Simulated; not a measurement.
# Gaps and forces of random alloy of the tetragonal HfO2 with Si on Hf sites line, x = 0.1562 (96 atoms) up the ladder of functionals, part 2 of 3

What does exact exchange change in random alloy of the tetragonal HfO2 with Si on Hf sites line, x = 0.1562 (96 atoms)?

Kohn-Sham DFT, PBE, PAW (set soft_2), plane waves.

The cell: 27 Hf, 5 Si and 64 O. The host structure and its lattice constant were typed by rule, without a check against the phase diagram. Only the Γ point is sampled, in a cell whose shortest periodic width is 10 Å. Spin–orbit coupling is left out.

So far. Step 2 (Plane-wave single point): The r.m.s. force component of 0.87 eV/Å and the pressure of 2.4 GPa set the scale for the differences below.

### 3. Functional HSE06

HSE06 mixes in a quarter of exact exchange at short range, which counters self-interaction, at a higher cost.

This step: Kohn-Sham DFT, HSE06, PAW (set soft_2), plane waves.

Contents of input.yaml:

```yaml
crystal:
  lattice:
    - [10.04317, 0.0, 0.0]
    - [0.0, 10.04317, 0.0]
    - [0.0, 0.0, 10.34578]
  atoms:
    [... the 96 atom lines of step 2 ...]
kpoints:
  mp_grid: { grid: [1, 1, 1] }
hamiltonian:
  xc: hse06
scf:
  occupations: { method: fixed }
output:
  forces: true
  stress: true
  populations: true
  dos:
    method: { smearing: { sigma: 0.08 } }
    de: 0.1
    projected: { site_lists: { Hf: [Hf], O: [O], Si: [Si] } }
  eigenvalues: true
```

The run is started by

```sh
dft run input.yaml --threads 4 --pin off --max-ram 8192MiB --backend cpu --events-out ev --progress --plain --runs-dir out
```

Numbers of over 12 decimals in the logs are rounded to 6 here.

The log of the run:

```text
Warning: output.stress: scf.convergence.dr2_threshold = 1e-7 eV (the SCF's general default) is looser than the 1.6e-9 eV advised for a printed stress (1e-10 eV for each atom of the cell: 96, of which 16 are counted). What an SCF threshold leaves in a stress goes as its square root, and in the free energy as the threshold itself, and one threshold admits the most on a small cell: [...]
Warning: output.stress: scf.exx.energy_threshold = 1e-6 eV is looser than the 1.6e-7 eV advised for a stress under a hybrid functional (1e-8 eV for each atom of the cell: 96, of which 16 are counted). Every SCF of the exchange loop can meet its threshold on dr2 while the loop round them stops early: [...]
exact exchange: scf.exx.singularity resolves to wigner_seitz, which cuts the screened interaction at the faces of the exchange supercell's Wigner-Seitz cell, so that each pair interacts once, at the shortest of its separations (the periodic images that this leaves out come, [...]
[...]
davidson cushion auto → on  (no smearing: the cushion is to keep the highest requested band from converging to the state above it; pin scf.eigensolver.cushion to override)
Crystal: 96 atoms, lattice volume = 1043.530 Å³
Basis set: ecut = 420 eV, 20423 PW (Γ), exchange–correlation on 144×144×144 points (8 copies of the dense FFT grid, shifted against one another)
Bands: 664, of which v1, the nominal top of the filled ones, is band 553 counted from 1 (552 counted from 0)
Symmetry: 1 space group operations
[...]
k-points: 1
[...]
SCF iter   1: F=—  HF=-464105.648947 eV  |F-HF|=—  |Δ(HF+E_count)|=         —  Δρ=5.23e-3  dr2=3.83e-1  ethr=1.77e-3  ⟨swp⟩=7.0  Hψ=2778  notcnv=0
[...]
SCF iter   5: F=—  HF=-464105.597385 eV  |F-HF|=—  |Δ(HF+E_count)|=   7.59e-4  Δρ=3.00e-4  dr2=6.69e-4  ethr=7.72e-7  ⟨swp⟩=3.0  Hψ=1629  notcnv=0
SCF iter   6: F=-464105.597490 eV  HF=-464105.597464 eV  |F-HF|=2.60e-5  |Δ(HF+E_count)|=   7.83e-5  Δρ=1.04e-4  dr2=6.05e-5  ethr=6.05e-8  ⟨swp⟩=3.0  Hψ=1887  notcnv=0
SCF 1 stopped early in 6 iterations: F = -464105.597490 eV  dr2 = 6.05e-5
[...]
Exchange kernel: α = 0.2500, screened, ω = 0.2079 Å⁻¹, Wigner–Seitz truncation, v(0) = 912.5015 eV·Å³, q-mesh 1×1×1, nearest image of the exchange supercell L = 10.04 Å, pair-density grid 48×48×54, without the augmentation charges, whose exchange is taken in its separable form (sized by the pseudopotential files, [...]
Frozen-core exchange: fock
SCF iter   1: F=—  HF=-464109.751348 eV  |F-HF|=—  |Δ(HF+E_count)|=         —  Δρ=1.13e-2  dr2=1.49e0  ethr=5.47e-8  ⟨swp⟩=9.0  Hψ=4515  notcnv=0
[...]
SCF iter   7: F=—  HF=-464108.680358 eV  |F-HF|=—  |Δ(HF+E_count)|=   7.66e-3  Δρ=2.65e-4  dr2=7.69e-4  ethr=2.42e-8  ⟨swp⟩=4.0  Hψ=2573  notcnv=0
SCF iter   8: F=-464108.680103 eV  HF=-464108.680118 eV  |F-HF|=1.48e-5  |Δ(HF+E_count)|=   2.40e-4  Δρ=4.30e-5  dr2=2.97e-5  ethr=2.42e-8  ⟨swp⟩=3.0  Hψ=1822  notcnv=0
SCF 2 stopped early in 8 iterations: F = -464108.680103 eV  dr2 = 2.97e-5
  Residual-converged pass: ⟨swp⟩=4.0  Hψ=1963  notcnv=0  max |occ|·‖R‖ = 5.4e-6 eV (tolerance 6.7e-6 eV)  dr2=2.97e-5  dr2_onsite=1.91e-6  max |Δocc| = 0.0e0
[...]
hybrid outer 1: dexx = +6.034e-1 eV, tail = 1.38e-2 eV
[...]
Frozen-core exchange: fock
SCF iter   1: F=—  HF=-464108.653225 eV  |F-HF|=—  |Δ(HF+E_count)|=         —  Δρ=1.24e-4  dr2=1.01e-4  ethr=6.24e-6  ⟨swp⟩=2.0  Hψ=1461  notcnv=0
[...]
SCF iter   5: F=-464108.653344 eV  HF=-464108.653344 eV  |F-HF|=7.57e-8  |Δ(HF+E_count)|=   2.60e-7  Δρ=4.23e-6  dr2=1.35e-7  ethr=1.34e-10  ⟨swp⟩=3.0  Hψ=1774  notcnv=0
SCF 3 stopped early in 5 iterations: F = -464108.653344 eV  dr2 = 1.35e-7
[...]
hybrid outer 2: dexx = +6.116e-5 eV, tail = 1.68e-6 eV, Δε = 9.05e-3 eV (about 2.45e-4 eV left of the loop's levels), ΔF = 1.06e-2 eV/Å (tail 1.97e-3)
[...]
Frozen-core exchange: fock
SCF iter   1: F=—  HF=-464108.653337 eV  |F-HF|=—  |Δ(HF+E_count)|=         —  Δρ=4.98e-6  dr2=2.13e-7  ethr=7.57e-10  ⟨swp⟩=8.0  Hψ=1640  notcnv=0
[...]
SCF iter   2: F=-464108.653337 eV  HF=-464108.653337 eV  |F-HF|=2.44e-9  |Δ(HF+E_count)|=   6.19e-8  Δρ=9.99e-7  dr2=1.02e-8  ethr=1.77e-11  ⟨swp⟩=4.0  Hψ=1968  notcnv=0
SCF 4 converged in 2 iterations: F = -464108.653337 eV  dr2 = 1.02e-8
[...]
hybrid SCF converged: 3 outer / 15 inner (+6 warm-up), last move |dexx| = 4.31e-8 eV, tail = 2.48e-8 eV
Stability not checked: this state was not tested for a lower state beside it, because the functional holds exact exchange (a hybrid, or Hartree-Fock), whose exchange loop this test does not read (fock_operator; see scf.lower_state_search)
Free energy (F): -464108.653337 eV
Frozen-core exchange: fock
[...]
Internal energy: -464108.653337 eV  (E = F + TS)
E sigma→0 (E₀):  -464108.653337 eV
Fermi energy:    12.886272 eV
[...]
Σ components = -464108.653337   (vs F -464108.653337, Δ=-5.82e-11)
--- Forces (eV/Å), atoms counted from 1 ---
  atom   1  Hf    -0.79065202    -0.26332944     0.31310394
  atom   2  Si    -0.53618318     0.41733645    -0.16423276
  atom   3  O     -0.60065083     0.37620110    -0.23524053
  atom   4  O      1.99868894     1.66459638     2.34535851
[...]
atom  96  O     -0.04514875     0.22229086    -2.91991609
  max |Σ_I F_I| component: 5.58e-5 eV/Å
--- Stress (GPa, compression-positive) ---
       -4.856086       0.144715       0.220624
        0.144715      -4.986539       0.247484
        0.220624       0.247484      -3.619058
  P = ⅓ Tr σ = -4.4872 GPa (-44.872 kbar)
--- Band table (eV) ---
[...]
--- Löwdin populations: 96 sites ---
  site symbol       q [e]
     0     Hf     24.4229
     1     Si      2.5086
     2      O      6.7286
[...]
95      O      6.6916
  spilling = 0.003274 (of n_electrons = 1106.000000)
```

Elapsed: 10 min, on 4 threads of AMD EPYC 7B13 (Zen 3), shared host; peak memory 5.1 GiB; 39 min of CPU time.

The program notes that the exchange threshold is loose for the stress and the SCF threshold is loose for the stress.

Forces differ from the reference by 105 meV/Å r.m.s., 12 % of their size; the pressure by -6.9 GPa and the gap by +1.4 eV. It took 10 min and 21 cycles; the reference's time can't be set against it, since the two runs asked for unlike analyses.

Read from the output:

| Property | Result |
| --- | --- |
| free energy | -464108.6533 eV |
| free energy per atom | -4834.4651 eV/atom |
| SCF cycles | 21 |
| pressure | -4.487 GPa |
| r.m.s. force component | 0.9702 eV/Å |
| longest force | 4.102 eV/Å |
| Fermi energy | 12.89 eV |
| gap (highest filled to lowest empty level) | 3.605 eV |
| spilling of the projection | 0.003274 |

Length of the force by element:

```tsv
element	coordination	atoms	mean length of the force (eV/Å)	spread	least	most
Hf	all	27	0.930	0.395	0.0886	1.82
O	all	64	1.44	1.30	0.17	4.10
Si	all	5	0.704	0.323	0.178	1.20
```

Löwdin charges by element (they lack the spilled electrons, 0.038 e an atom on average):

```tsv
element	coordination	atoms	mean charge (e)	spread	least	most
Hf	all	27	1.57	0.0094	1.56	1.59
O	all	64	-0.724	0.0116	-0.743	-0.69
Si	all	5	1.49	0.004	1.49	1.50
```

States in the cell by windows of 1 eV, zero at the Fermi level; the larger projections on atomic orbitals stand beside the total:

```tsv
from (eV)	to (eV)	total	O p	Hf d	O s	Hf f
-18	-17	62.0	0.2	6.3	51.8	0.7
-17	-14	0.0	0.0	0.0	0.0	0.0
-14	-13	22.4	0.1	0.0	0.0	22.3
-13	-12	355.6	0.9	0.2	0.7	353.7
-12	-9	0.0	0.0	0.0	0.0	0.0
-9	-8	1.2	0.6	0.1	0.0	0.0
-8	-7	7.1	3.9	0.5	0.3	0.0
-7	-6	1.7	1.0	0.1	0.1	0.0
-6	-5	35.2	24.8	6.3	0.2	0.1
-5	-4	65.6	48.7	12.7	0.5	0.1
-4	-3	64.2	50.9	7.9	1.1	0.2
-3	-2	73.1	62.4	6.6	0.9	0.2
-2	-1	55.7	49.4	3.8	0.7	0.2
-1	0	79.0	73.0	3.9	0.3	0.2
0	1	1.1	1.1	0.0	0.0	0.0
1	3	0.0	0.0	0.0	0.0	0.0
3	4	2.0	0.6	0.3	0.1	0.0
4	5	8.0	2.8	1.1	0.3	0.0
```

The curve was stored every 0.10 eV, coarse against its broadening of 0.08 eV, so these counts are rough.

With fixed occupations the program's Fermi level is the highest filled level; weight inside the gap is the broadening of levels at its edges.

Between -26 and -18 eV lie 66 more states.

The stored curve holds about 890 of the 1106 electrons; the rest, give or take the few that broadening carries across the Fermi level, lie in deeper levels below its range.

The levels nearest the highest filled one (over half full), pooled over k-points and spins:

```tsv
level less the highest filled one (eV)	occupation
-0.148	2
-0.117	2
-0.059	2
-0.0492	2
-0.0211	2
0	2
3.61	0
4.18	0
4.23	0
4.36	0
4.52	0
6.54	0
```

### 4. Functional r2SCAN (500 eV)

The meta-GGA r2SCAN uses the kinetic energy density as well as the density and its gradient. Besides, the cutoff goes from 420 to 500 eV.

This step: Kohn-Sham DFT, r2SCAN, PAW (set soft_2), plane waves.

input.yaml, as its differences from that of step 3:

```diff
@@ -10,3 +10,3 @@
 hamiltonian:
-  xc: hse06
+  xc: r2scan
 scf:
```

The log of the run:

```text
[...]
Crystal: 96 atoms, lattice volume = 1043.530 Å³
Basis set: ecut = 500 eV, 26453 PW (Γ), exchange–correlation on 300×300×320 points (64 copies of the dense FFT grid, shifted against one another)
Bands: 664, of which v1, the nominal top of the filled ones, is band 553 counted from 1 (552 counted from 0)
Symmetry: 1 space group operations
[...]
k-points: 1
[...]
SCF iter   1: F=—  HF=-464530.328691 eV  |F-HF|=—  |Δ(HF+E_count)|=         —  Δρ=1.20e-2  dr2=1.68e0  dr2_τ=6.36e0  ethr=1.77e-3  ⟨swp⟩=5.0  Hψ=1856  notcnv=0  defer=108
[...]
SCF iter   9: F=—  HF=-464532.021089 eV  |F-HF|=—  |Δ(HF+E_count)|=   3.81e-7  Δρ=5.44e-6  dr2=2.64e-7  dr2_τ=4.12e-8  ethr=2.37e-10  ⟨swp⟩=2.0  Hψ=1111  notcnv=0  defer=106
SCF iter  10: F=-464532.021089 eV  HF=-464532.021089 eV  |F-HF|=4.19e-8  |Δ(HF+E_count)|=   7.28e-9  Δρ=2.17e-6  dr2=4.42e-8  dr2_τ=5.97e-9  ethr=9.04e-12  ⟨swp⟩=13.0  Hψ=3325  notcnv=0
SCF 1 converged in 10 iterations: F = -464532.021089 eV  dr2 = 4.42e-8
[...]
SCF converged after 10 iterations
Free energy (F): -464532.021089 eV
[...]
Internal energy: -464532.021089 eV  (E = F + TS)
E sigma→0 (E₀):  -464532.021089 eV
Fermi energy:    13.586479 eV
[...]
Σ components = -464532.021089   (vs F -464532.021089, Δ=0.00e0)
--- Forces (eV/Å), atoms counted from 1 ---
  atom   1  Hf    -0.75181107    -0.26431880     0.32735217
  atom   2  Si    -0.49148133     0.41288245    -0.14453657
  atom   3  O     -0.57462806     0.39162522    -0.16275942
  atom   4  O      1.87265805     1.55025690     2.28912200
[...]
atom  96  O     -0.03321359     0.21605508    -2.75785609
  max |Σ_I F_I| component: 1.04e-4 eV/Å
--- Stress (GPa, compression-positive) ---
       -4.245437       0.149096       0.222102
        0.149096      -4.369650       0.255924
        0.222102       0.255924      -2.769027
  P = ⅓ Tr σ = -3.7947 GPa (-37.947 kbar)
--- Band table (eV) ---
[...]
--- Löwdin populations: 96 sites ---
  site symbol       q [e]
     0     Hf     24.4734
     1     Si      2.5250
     2      O      6.7066
[...]
95      O      6.6857
  spilling = 0.003060 (of n_electrons = 1106.000000)
```

The job ended after 63 s (4 threads; peak memory 3.6 GiB).

Forces differ from the reference by 70 meV/Å r.m.s., 8.1 % of their size; the pressure by -6.2 GPa and the gap by +0.51 eV. It took 63 s and 10 cycles; the reference's time can't be set against it, since the two runs asked for unlike analyses.

### 5. Functional LDA

LDA has no gradient correction and tends to overbind.

This step: Kohn-Sham DFT, LDA, PAW (set soft_2), plane waves.

input.yaml, as its differences from that of step 4:

```diff
@@ -10,3 +10,3 @@
 hamiltonian:
-  xc: r2scan
+  xc: lda
 scf:
```

The log of the run:

```text
[...]
Crystal: 96 atoms, lattice volume = 1043.530 Å³
Basis set: ecut = 420 eV, 20423 PW (Γ)
Bands: 664, of which v1, the nominal top of the filled ones, is band 553 counted from 1 (552 counted from 0)
Symmetry: 1 space group operations
[...]
k-points: 1
[...]
SCF iter   1: F=—  HF=-456601.483849 eV  |F-HF|=—  |Δ(HF+E_count)|=         —  Δρ=2.05e-2  dr2=4.19e0  ethr=1.77e-3  ⟨swp⟩=5.0  Hψ=2098  notcnv=0  defer=108
[...]
SCF iter   9: F=—  HF=-456600.418594 eV  |F-HF|=—  |Δ(HF+E_count)|=   3.46e-7  Δρ=8.41e-6  dr2=6.21e-7  ethr=2.86e-10  ⟨swp⟩=2.0  Hψ=1109  notcnv=0  defer=106
SCF iter  10: F=-456600.418594 eV  HF=-456600.418594 eV  |F-HF|=1.04e-8  |Δ(HF+E_count)|=   2.92e-8  Δρ=2.16e-6  dr2=5.10e-8  ethr=9.04e-12  ⟨swp⟩=13.0  Hψ=3548  notcnv=0
SCF 1 converged in 10 iterations: F = -456600.418594 eV  dr2 = 5.10e-8
[...]
SCF converged after 10 iterations
Free energy (F): -456600.418594 eV
[...]
Internal energy: -456600.418594 eV  (E = F + TS)
E sigma→0 (E₀):  -456600.418594 eV
Fermi energy:    13.563034 eV
[...]
Σ components = -456600.418594   (vs F -456600.418594, Δ=0.00e0)
--- Forces (eV/Å), atoms counted from 1 ---
  atom   1  Hf    -0.68354431    -0.27110796     0.30306094
  atom   2  Si    -0.44292112     0.38856999    -0.11094138
  atom   3  O     -0.51048468     0.38851819    -0.06533512
  atom   4  O      1.61580376     1.31665270     2.04167373
[...]
atom  96  O     -0.03173376     0.19029658    -2.35254226
  max |Σ_I F_I| component: 4.43e-5 eV/Å
--- Stress (GPa, compression-positive) ---
      -11.979744       0.105886       0.183646
        0.105886     -12.091554       0.238261
        0.183646       0.238261     -10.386958
  P = ⅓ Tr σ = -11.4861 GPa (-114.861 kbar)
--- Band table (eV) ---
[...]
--- Löwdin populations: 96 sites ---
  site symbol       q [e]
     0     Hf     24.6254
     1     Si      2.6407
     2      O      6.6324
[...]
95      O      6.6202
  spilling = 0.003024 (of n_electrons = 1106.000000)
```

Elapsed: 32 s, on 4 threads; peak memory 1.9 GiB.

Forces differ from the reference by 90 meV/Å r.m.s., 10 % of their size; the pressure by -14 GPa and the gap by -0.086 eV.

### 6. Functional PBEsol

PBEsol restores the gradient expansion of exchange for slowly varying densities and usually gives shorter bonds in solids than PBE.

This step: Kohn-Sham DFT, PBEsol, PAW (set soft_2), plane waves.

input.yaml, as its differences from that of step 5:

```diff
@@ -10,3 +10,3 @@
 hamiltonian:
-  xc: lda
+  xc: pbesol
 scf:
```

The log of the run:

```text
[...]
Crystal: 96 atoms, lattice volume = 1043.530 Å³
Basis set: ecut = 420 eV, 20423 PW (Γ), exchange–correlation on 144×144×144 points (8 copies of the dense FFT grid, shifted against one another)
Bands: 664, of which v1, the nominal top of the filled ones, is band 553 counted from 1 (552 counted from 0)
Symmetry: 1 space group operations
[...]
k-points: 1
[...]
SCF iter   1: F=—  HF=-460288.510766 eV  |F-HF|=—  |Δ(HF+E_count)|=         —  Δρ=1.87e-2  dr2=3.18e0  ethr=1.77e-3  ⟨swp⟩=5.0  Hψ=1854  notcnv=0  defer=107
[...]
SCF iter   9: F=—  HF=-460287.702698 eV  |F-HF|=—  |Δ(HF+E_count)|=   3.09e-7  Δρ=9.48e-6  dr2=8.02e-7  ethr=2.74e-10  ⟨swp⟩=2.0  Hψ=1104  notcnv=0  defer=106
SCF iter  10: F=-460287.702698 eV  HF=-460287.702698 eV  |F-HF|=1.89e-8  |Δ(HF+E_count)|=   6.53e-8  Δρ=2.63e-6  dr2=7.69e-8  ethr=9.04e-12  ⟨swp⟩=13.0  Hψ=3689  notcnv=0
SCF 1 converged in 10 iterations: F = -460287.702698 eV  dr2 = 7.69e-8
[...]
SCF converged after 10 iterations
Free energy (F): -460287.702698 eV
[...]
Internal energy: -460287.702698 eV  (E = F + TS)
E sigma→0 (E₀):  -460287.702698 eV
Fermi energy:    13.810885 eV
[...]
Σ components = -460287.702698   (vs F -460287.702698, Δ=0.00e0)
--- Forces (eV/Å), atoms counted from 1 ---
  atom   1  Hf    -0.69699809    -0.26311635     0.32049687
  atom   2  Si    -0.43777323     0.37422445    -0.09642639
  atom   3  O     -0.56081880     0.36962260    -0.18025177
  atom   4  O      1.67455315     1.37494620     2.05190116
[...]
atom  96  O     -0.02459901     0.19168377    -2.41995645
  max |Σ_I F_I| component: 4.84e-5 eV/Å
--- Stress (GPa, compression-positive) ---
       -5.646555       0.130186       0.215056
        0.130186      -5.761311       0.251999
        0.215056       0.251999      -4.280786
  P = ⅓ Tr σ = -5.2296 GPa (-52.296 kbar)
--- Band table (eV) ---
[...]
--- Löwdin populations: 96 sites ---
  site symbol       q [e]
     0     Hf     24.6011
     1     Si      2.6297
     2      O      6.6431
[...]
95      O      6.6297
  spilling = 0.003042 (of n_electrons = 1106.000000)
```

The job ended after 33 s (4 threads; peak memory 2 GiB; 2 min of CPU time).

Forces differ from the reference by 45 meV/Å r.m.s., 5.1 % of their size; the pressure by -7.6 GPa and the gap by -0.028 eV.

### 7. Other settings

Changed here: scf.convergence.dr2_threshold = 1e-05, scf.lower_state_search = "standard" and scf.mixing.preconditioner = "kerker".

This step: Kohn-Sham DFT, PBE, PAW (set soft_2), plane waves.

input.yaml, the sections that differ from step 6:

```yaml
hamiltonian:
  xc: pbe
scf:
  occupations: { method: fixed }
  convergence: { dr2_threshold: 1.0e-05 }
  mixing: { preconditioner: kerker }
  lower_state_search: standard
output:
  forces: true
  stress: true
  populations: true
  dos:
    method: { smearing: { sigma: 0.1 } }
    de: 0.1
    projected: { site_lists: { Hf: [Hf], O: [O], Si: [Si] } }
  eigenvalues: true
# crystal, kpoints: as in step 6
```

The log of the run:

```text
Warning: scf.convergence.dr2_threshold = 1e-5 eV is looser than this run's default, which is 1e-7 eV or tighter. The error in the forces grows as the threshold's square root, so leave the key out unless less accurate forces are enough
Warning: output.stress: scf.convergence.dr2_threshold = 1e-5 eV is looser than the 9.6e-9 eV advised for a printed stress (1e-10 eV for each atom of the cell: 96). What an SCF threshold leaves in a stress goes as its square root, and in the free energy as the threshold itself, and one threshold admits the most on a small cell: [...]
[...]
Crystal: 96 atoms, lattice volume = 1043.530 Å³
Basis set: ecut = 420 eV, 20423 PW (Γ), exchange–correlation on 144×144×144 points (8 copies of the dense FFT grid, shifted against one another)
Bands: 664, of which v1, the nominal top of the filled ones, is band 553 counted from 1 (552 counted from 0)
Symmetry: 1 space group operations
[...]
k-points: 1
[...]
SCF iter   1: F=—  HF=-464105.471657 eV  |F-HF|=—  |Δ(HF+E_count)|=         —  Δρ=5.19e-3  dr2=3.71e-1  ethr=1.77e-3  ⟨swp⟩=5.0  Hψ=1854  notcnv=0  defer=107
[...]
SCF iter  12: F=-464105.411488 eV  HF=-464105.411492 eV  |F-HF|=4.10e-6  |Δ(HF+E_count)|=   6.04e-7  Δρ=1.78e-5  dr2=5.55e-6  ethr=9.04e-10  ⟨swp⟩=12.0  Hψ=3072  notcnv=0
SCF 1 converged in 12 iterations: F = -464105.411488 eV  dr2 = 5.55e-6
[...]
SCF converged after 12 iterations
Free energy (F): -464105.411488 eV
[...]
Internal energy: -464105.411488 eV  (E = F + TS)
E sigma→0 (E₀):  -464105.411488 eV
Fermi energy:    13.959800 eV
[...]
--- Forces (eV/Å), atoms counted from 1 ---
  atom   1  Hf    -0.72341706    -0.26113583     0.34554266
  atom   2  Si    -0.44292291     0.37577996    -0.08935639
  atom   3  O     -0.60259546     0.36126970    -0.26940671
  atom   4  O      1.75113697     1.44837599     2.09867593
  atom   5  O     -1.57782305     1.86597521    -1.71187641
  atom   6  O      0.41077687     0.42165415     0.77941530
  atom   7  Hf     0.68203298    -0.68588460     0.44156294
  atom   8  Hf    -0.60426861    -0.49185324    -0.60683942
  atom   9  O     -0.07382948     0.30005254     0.10852297
  atom  10  O     -1.84246268    -1.97575217     1.31878333
  atom  11  O      2.20206603    -1.84777478    -0.90849818
  atom  12  O      0.85945058     0.42402300     0.26973458
  atom  13  Si     0.78095355    -0.43061732    -0.64120715
  atom  14  Hf     0.26070067    -0.02923427     0.96714529
[...]
atom  95  O     -0.16053704    -0.37213904    -0.19426369
  atom  96  O     -0.01886061     0.19750332    -2.52338120
  max |Σ_I F_I| component: 1.09e-3 eV/Å
--- Stress (GPa, compression-positive) ---
        2.019544       0.152383       0.243319
        0.152383       1.901001       0.265943
        0.243319       0.265943       3.199078
  P = ⅓ Tr σ = 2.3732 GPa (23.732 kbar)
--- Band table (eV) ---
[...]
--- Löwdin populations: 96 sites ---
  site symbol       q [e]
     0     Hf     24.5619
     1     Si      2.6139
     2      O      6.6633
[...]
95      O      6.6452
  spilling = 0.002930 (of n_electrons = 1106.000000)
```

Run time: 35 s. Hardware: 4 threads; peak memory 2 GiB.

The program notes that the SCF threshold is loose for forces.

Forces differ from the reference by 0.24 meV/Å r.m.s., 0.028 % of their size.

(Continued in part 3 of 3.)

[Logs are printed without paths, hosts, clocks, repeated set-up lines and the standing remarks that a program may print on its own settings, such as how far it seeks lower states.]

[Hosts, paths, dates, database ids (printed as entryN), source tags and the programs' standing remarks are cut or masked in the printed files.]
